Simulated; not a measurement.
# A ladder of settings on C(111) slab, H on the bottom face (176 atoms), part 2 of 2

Aim: see how far forces and energy of C(111) slab, H on the bottom face (176 atoms) move when the settings change, and what each change costs. A setting counts as converged where the r.m.s. difference of forces stays under 1 % of the r.m.s. force.

Kohn-Sham DFT, PBE+D4, PAW (set soft_2), plane waves.

The cell: 160 C and 16 H. Beside vacuum, support functions can miss their usual error bounds without a warning. The main run has no spin polarisation.

So far. Step 9 (RPW86 exchange with PBE correlation+rVV10): Forces differ from the reference by 74 meV/Å r.m.s., 5.3 % of their size. Step 10 (Support functions low): Forces differ from the reference by 2.2 meV/Å r.m.s., 0.16 % of their size, well within a tolerance of 1 %; the energy by -3.9 meV/atom.

**12. The reference in detail**

With the settings judged, the reference run is read for its physics.

Neighbours are counted within 1.85 Å (C-C), 1.34 Å (C-H).

Length of the force by element and coordination:

```csv
element,coordination,atoms,mean length of the force (eV/Å),spread,least,most
C,all,160,2.18,1.27,0.190,5.12
C,3,16,4.09,0.162,3.78,4.27
C,4,144,1.97,1.16,0.190,5.12
H,all,16,0.837,0.502,0.150,1.78
```

Löwdin charges by element and coordination (they lack the spilled electrons, 0.018 e an atom on average):

```
element  coordination  atoms  mean charge (e)  spread    least    most
      C           all    160           0.0038  0.0488   -0.145  0.0598
      C             3     16           0.0094  0.0201  -0.0325  0.0466
      C             4    144           0.0031   0.051   -0.145  0.0598
      H           all     16            0.164  0.0099    0.144   0.177
```

By region:

| region | atoms | mean length of the force (eV/Å) |
| --- | --- | --- |
| slab | 160 | 2.18 |
| hydrogen | 16 | 0.837 |

States in the cell by windows of 1 eV, zero at the Fermi level; the larger projections on atomic orbitals stand beside the total:

```
from (eV)  to (eV)  total   C p   C s
      -14      -13   23.5  14.5   8.3
      -13      -12   36.2  23.6  11.8
      -12      -11   31.7  20.6  10.5
      -11      -10   23.1  16.0   6.1
      -10       -9   35.9  29.0   6.0
       -9       -8   51.0  42.8   6.3
       -8       -7   52.7  45.7   5.3
       -7       -6   57.4  52.6   2.8
       -6       -5   66.5  60.8   3.5
       -5       -4   52.2  49.2   1.9
       -4       -3   33.6  32.1   0.9
       -3       -2   21.2  20.0   0.8
       -2       -1    6.3   6.2   0.0
       -1        0   18.9  16.2   2.5
        0        1   14.1  12.5   1.4
        1        2    0.2   0.0   0.0
        2        3    4.3   0.6   0.3
        3        4   10.3   3.5   2.5
        4        5   35.0  14.9   7.7
```

The curve was stored every 0.10 eV, coarse against its broadening of 0.08 eV, so these counts are rough.

Between -23 and -14 eV lie 148 more states.

The levels nearest the highest filled one (over half full), pooled over k-points and spins:

```
level less the highest filled one (eV)  occupation
                               -0.0156        1.19
                               -0.0152        1.19
                               -0.0146        1.18
                               -0.0094        1.13
                               -0.0074        1.11
                                     0        1.04
                                0.0042       0.996
                                0.0067        0.97
                                0.0174       0.865
                                0.0223       0.817
                                0.0226       0.814
                                0.0227       0.813
```

Planar average of the electrostatic potential energy along the normal, with the Fermi level as zero, after a running mean with a triangular window 4 Å wide at its base:

```
height (Å)  potential energy (eV)
       0.0                   4.07
       0.6                   3.88
       1.3                   3.64
       1.9                   3.45
       2.5                   3.26
       3.1                   3.07
       3.8                   2.76
       4.4                   2.24
       5.0                   1.25
       5.5                  -1.09
       6.3                  -5.64
       6.8                  -9.09
       7.4                 -11.39
       8.0                 -12.04
       8.7                 -12.16
       9.3                 -12.18
       9.9                 -12.21
      10.5                 -12.24
      11.2                 -12.25
      11.8                 -12.22
      12.4                 -12.17
      13.0                 -12.10
      13.7                 -11.94
      14.3                 -11.69
      14.9                 -11.24
      15.4                 -10.02
      16.2                  -6.04
      16.7                  -1.68
      17.3                   2.27
      17.9                   4.50
      18.6                   5.02
      19.2                   4.91
      19.8                   4.73
      20.4                   4.55
      21.1                   4.31
      21.7                   4.12
```

ELF in the ca plane at fractional y = 0.001, with atoms of C and H within 0.2 Å of it. It is the smooth field of the valence electrons, not physical close to the nuclei.

Ten even steps from '0' (0.00 × 1e-1) to '9' (9.96 × 1e-1), each cell a mean:
```
00000000000015899973462001100146448744630011
00000000000001367656763135642257753468742356
00000000000000000014553368974346520146543589
00000000000000122235753347863356631257643478
00000000000003689865762113321157656657731123
00000000000016999971252000000144148721530000
00000000000015999973462001110145348744630011
00000000000001467656763135642257754467731356
00000000000000000014653358974445630135543589
00000000000000012225663247863357742247642478
00000000000002689865763113421157656656731123
00000000000015999982252000000144148721530000
00000000000015899973463001110146457744630011
00000000000001367656773235652247753457731356
00000000000000000014654358974345520135533589
00000000000000122225764347863346742246632478
00000000000003799866773113321147656657731133
00000000000027999982252000000034138821530000
00000000000015899973463001110146458744630011
00000000000001466556773135642247754467731356
00000000000000000014654358974346520135543589
00000000000000122225663347863357742246633478
00000000000003689865763113321157656656731133
00000000000026999982252000000134138821430000
```
Columns run along c (16.0 Å, from fractional 0.00 to 0.73 of the cell), rows up along a (10.1 Å). Atoms in or near the plane, at fractional coordinates: C at (0.32, 0.25), C at (0.54, 0.25), C at (0.61, 0.25), C at (0.32, 0.50), C at (0.53, 0.50), C at (0.61, 0.50), C at (0.32, 0.75), C at (0.54, 0.75), C at (0.61, 0.75), C at (0.32, 0.00), C at (0.54, 0.00), C at (0.61, 0.00), H at (0.27, 0.25), H at (0.28, 0.50) and more.

Valence density in the ca plane at fractional y = 0.001, with atoms of C and H within 0.2 Å of it. It is the smooth field of the valence electrons, not physical close to the nuclei.

Values in e/Å³, 13 rows by 16 columns, each cell a mean:
```
0.0 0.0 0.0 0.0 0.0 0.2 0.9 1.2 0.3 0.4 0.2 1.1 0.9 1.3 0.4 0.3
0.0 0.0 0.0 0.0 0.0 0.0 0.2 0.6 0.4 1.2 0.5 0.7 0.3 0.6 0.5 1.0
0.0 0.0 0.0 0.0 0.0 0.2 1.0 1.2 0.3 0.4 0.2 1.1 1.0 1.3 0.4 0.3
0.0 0.0 0.0 0.0 0.0 0.2 1.3 1.3 0.2 0.3 0.2 1.3 1.3 1.5 0.4 0.2
0.0 0.0 0.0 0.0 0.0 0.0 0.2 0.7 0.4 1.1 0.5 0.8 0.3 0.7 0.5 1.0
0.0 0.0 0.0 0.0 0.0 0.1 0.5 1.0 0.3 0.6 0.3 1.1 0.7 1.1 0.4 0.5
0.0 0.0 0.0 0.0 0.0 0.2 1.6 1.5 0.2 0.2 0.2 1.3 1.3 1.6 0.4 0.2
0.0 0.0 0.0 0.0 0.0 0.1 0.3 0.9 0.4 0.9 0.4 0.8 0.4 0.7 0.4 0.7
0.0 0.0 0.0 0.0 0.0 0.1 0.3 0.9 0.4 0.9 0.4 0.9 0.5 0.8 0.4 0.8
0.0 0.0 0.0 0.0 0.0 0.3 1.5 1.5 0.2 0.2 0.2 1.3 1.5 1.6 0.4 0.2
0.0 0.0 0.0 0.0 0.0 0.1 0.5 1.0 0.3 0.6 0.3 0.9 0.7 1.0 0.4 0.6
0.0 0.0 0.0 0.0 0.0 0.0 0.2 0.7 0.4 1.1 0.5 0.8 0.3 0.6 0.5 1.0
0.0 0.0 0.0 0.0 0.0 0.2 1.3 1.4 0.2 0.2 0.2 1.3 1.3 1.6 0.4 0.2
```
Columns run along c (16.0 Å, from fractional 0.00 to 0.73 of the cell), rows up along a (10.1 Å). Atoms in or near the plane, at fractional coordinates: C at (0.32, 0.25), C at (0.54, 0.25), C at (0.61, 0.25), C at (0.32, 0.50), C at (0.53, 0.50), C at (0.61, 0.50), C at (0.32, 0.75), C at (0.54, 0.75), C at (0.61, 0.75), C at (0.32, 0.00), C at (0.54, 0.00), C at (0.61, 0.00), H at (0.27, 0.25), H at (0.28, 0.50) and more.

Mean Löwdin charges: C +0.00, H +0.16 e (they miss 0.49 % of the electrons, so they add up to more than the cell's charge). Charges this small depend on the projection, at times even in sign. Within 0.4 eV of the Fermi level the largest share is C p (88 % of the projected weight). The potential slopes across the vacuum by 0.33 eV/Å: the slab bears a dipole, and with periodic images along the normal there is no flat vacuum level to read.

**13. Structure statistics**

These statistics describe the geometry on which the runs were made.

Normalised to the volume that the atoms fill. g(r), total and by pair (bins of 0.2 Å):

```csv
r (Å),total,C-C,C-H,H-H
1.00,0.28,0.00,1.70,0.00
1.20,0.09,0.00,0.52,0.00
1.40,0.21,0.26,0.00,0.00
1.60,3.23,3.91,0.00,0.00
1.80,0.00,0.00,0.00,0.00
2.00,0.00,0.00,0.00,0.00
2.20,0.28,0.00,1.68,0.00
2.40,0.82,0.94,0.00,5.35
2.60,3.07,3.49,0.11,19.30
2.80,0.37,0.06,1.97,0.00
3.00,2.47,2.99,0.00,0.00
3.20,0.02,0.00,0.14,0.00
3.40,0.21,0.01,1.19,0.00
3.60,0.81,0.97,0.04,0.00
3.80,0.99,1.20,0.02,0.00
4.00,0.55,0.57,0.49,0.00
4.20,0.21,0.01,1.24,0.00
4.40,2.31,2.62,0.50,8.21
4.60,1.30,1.44,0.65,0.00
4.80,0.02,0.01,0.07,0.00
5.00,0.95,0.96,0.65,6.06
5.20,1.26,1.38,0.71,0.12
5.40,0.44,0.33,1.00,0.00
5.60,1.16,1.36,0.23,0.00
5.80,0.57,0.69,0.05,0.00
6.00,0.11,0.03,0.55,0.00
6.20,0.44,0.39,0.70,0.00
6.40,1.01,1.08,0.73,0.00
```

Bonds by pair of elements; cutoffs follow the first minimum of g(r), held within bounds set by covalent radii, and pairs that aren't listed don't count as bonded:

| pair A-B | cutoff (Å) | bonds | mean length (Å) | spread (Å) | shortest (Å) | B about A | A about B |
| --- | --- | --- | --- | --- | --- | --- | --- |
| C-C | 1.85 | 304 | 1.54 | 0.029 | 1.46 | 3.8 | 3.8 |
| C-H | 1.34 | 16 | 1.08 | 0.022 | 1.05 | 0.1 | 1 |

How many atoms have how many bonded neighbours:

```csv
element,mean,1,3,4
C,3.9,0,16,144
H,1,16,0,0
```

With the cutoffs above, 90 % of C atoms have 4 and all H atoms have 1 bonded neighbour.

Local excerpt of 13 atoms (numbers count through the whole input) about C109, which has 3 bonded neighbours where the commonest count for C is 4; x, y, z are measured from there.

| atom | x | y | z | distance (Å) | bonds | Löwdin charge (e) | Fx | Fy | Fz (eV/Å) |
| --- | --- | --- | --- | --- | --- | --- | --- | --- | --- |
| C109 | 0.00 | 0.00 | 0.00 | 0.00 | 3 | 0.01 | 0.56 | -0.22 | -3.94 |
| C70 | -1.26 | 0.74 | -0.50 | 1.54 | 4 | 0.00 | 0.25 | -0.33 | 4.28 |
| C10 | 0.00 | -1.47 | -0.52 | 1.56 | 4 | 0.01 | 0.35 | 0.50 | 4.68 |
| C110 | 1.32 | 0.75 | -0.48 | 1.59 | 4 | 0.01 | -1.64 | -0.86 | 4.07 |
| C79 | -1.27 | 2.16 | 0.00 | 2.50 | 3 | 0.01 | 0.51 | 1.48 | -3.95 |
| C69 | -2.52 | -0.01 | 0.01 | 2.52 | 3 | -0.01 | -0.07 | 0.29 | -4.10 |
| C29 | 1.28 | -2.17 | 0.01 | 2.52 | 3 | -0.01 | 0.17 | 0.03 | -3.95 |
| C119 | 1.26 | 2.18 | 0.00 | 2.52 | 3 | 0.02 | 0.94 | 0.81 | -4.08 |
| C7 | -0.03 | -1.48 | -2.05 | 2.53 | 4 | 0.04 | 1.35 | 1.37 | -0.91 |
| C9 | -1.25 | -2.20 | -0.02 | 2.53 | 3 | 0.03 | -0.36 | 0.60 | -4.05 |
| C67 | -1.25 | 0.78 | -2.07 | 2.54 | 4 | 0.05 | -0.22 | -2.25 | 0.09 |
| C107 | 1.26 | 0.74 | -2.08 | 2.55 | 4 | 0.06 | 0.29 | -0.91 | -0.30 |
| C139 | 2.55 | -0.01 | 0.00 | 2.55 | 3 | 0.01 | -0.01 | 0.43 | -4.21 |

The column of bonds counts only the pairs C-C within 1.85 Å, C-H within 1.34 Å; other neighbours, such as metal atoms beside each other in a compound, aren't counted, and periodic images can show an atom twice.

**14. What came out**

- free energy per atom: -229.4096 eV/atom
- r.m.s. force component: 1.399 eV/Å
- wall time of the 9 DFT runs: 76 min

In words: Tightening the reference moves its forces by 0.14 % with a cutoff of 600 eV, 0.19 % with the k-mesh 3×3×1 and 1.1 % with cutting off the images along the normal, so it isn't converged in the treatment of images. Of the other numerical variants, support functions low (0.16 %) stays within 1 % of the reference; Γ point alone (3.1 %) and cutoff 250 eV (10 %) lie over 1 %. Among the changes of functional, dispersion, potentials or spin set against this reference, functional LDA (no dispersion) moves the forces most, by 105 meV/Å r.m.s. (7.5 %). Differences between support functions and plane waves include what basis error the plane-wave run still has.

In the run with isolated slab (cell lengthened by the program): the potential stands 5.67 eV above the Fermi level over the upper face and 1.87 eV under the lower one: the slab bears a dipole, and each value reads the work function of its face. In the reference run: 60 levels are partly filled, by over 2 % (on the run's k-points): no clear gap opens at this level. Levels of broken or missing bonds inside a gap of the host would look the same. With the cutoffs above, 90 % of C atoms have 4 and all H atoms have 1 bonded neighbour.

**Limits.** The geometry was built by rule, was displaced at random and isn't relaxed at this level: its force components are 1.4 eV/Å r.m.s. The slab bears a dipole and has periodic images along its normal, so a spurious field crosses the vacuum.

Wall times in the study that this comes from, which may hold more runs than are used here (HC10, 176 atoms), all on 4 threads of Arm Neoverse V2, shared host:

| run | level | k-mesh | cutoff | runs | wall time |
| --- | --- | --- | --- | --- | --- |
| SCF and DOS | PBE+D4 | 2×2×1 | 420 eV | 2 | 6.5 to 15 min each |
| SCF and DOS | PBE+D4 | 2×2×1 | 600 eV | 1 | 11 min |
| SCF and DOS | LDA | 2×2×1 | 420 eV | 1 | 6.2 min |
| SCF and DOS | PBE+D4 | 3×3×1 | 420 eV | 1 | 19 min |
| SCF and DOS (altered settings) | PBE+D4 | 1×1×1 | 420 eV | 1 | 86 s |
| SCF and DOS (altered settings) | PBE+D4 | 2×2×1 | 250 eV | 1 | 3.8 min |
| SCF and DOS | – | 2×2×1 | 420 eV | 1 | 7.1 min |
| SCF | PBE+D4, low-accuracy support functions | 2×2×1 | 420 eV | 1 | 6.5 min |

[Logs are printed without paths, hosts, clocks, repeated set-up lines and the standing remarks that a program may print on its own settings, such as how far it seeks lower states.]

[Hosts, paths, dates, database ids (printed as entryN), source tags and the programs' standing remarks are cut or masked in the printed files.]
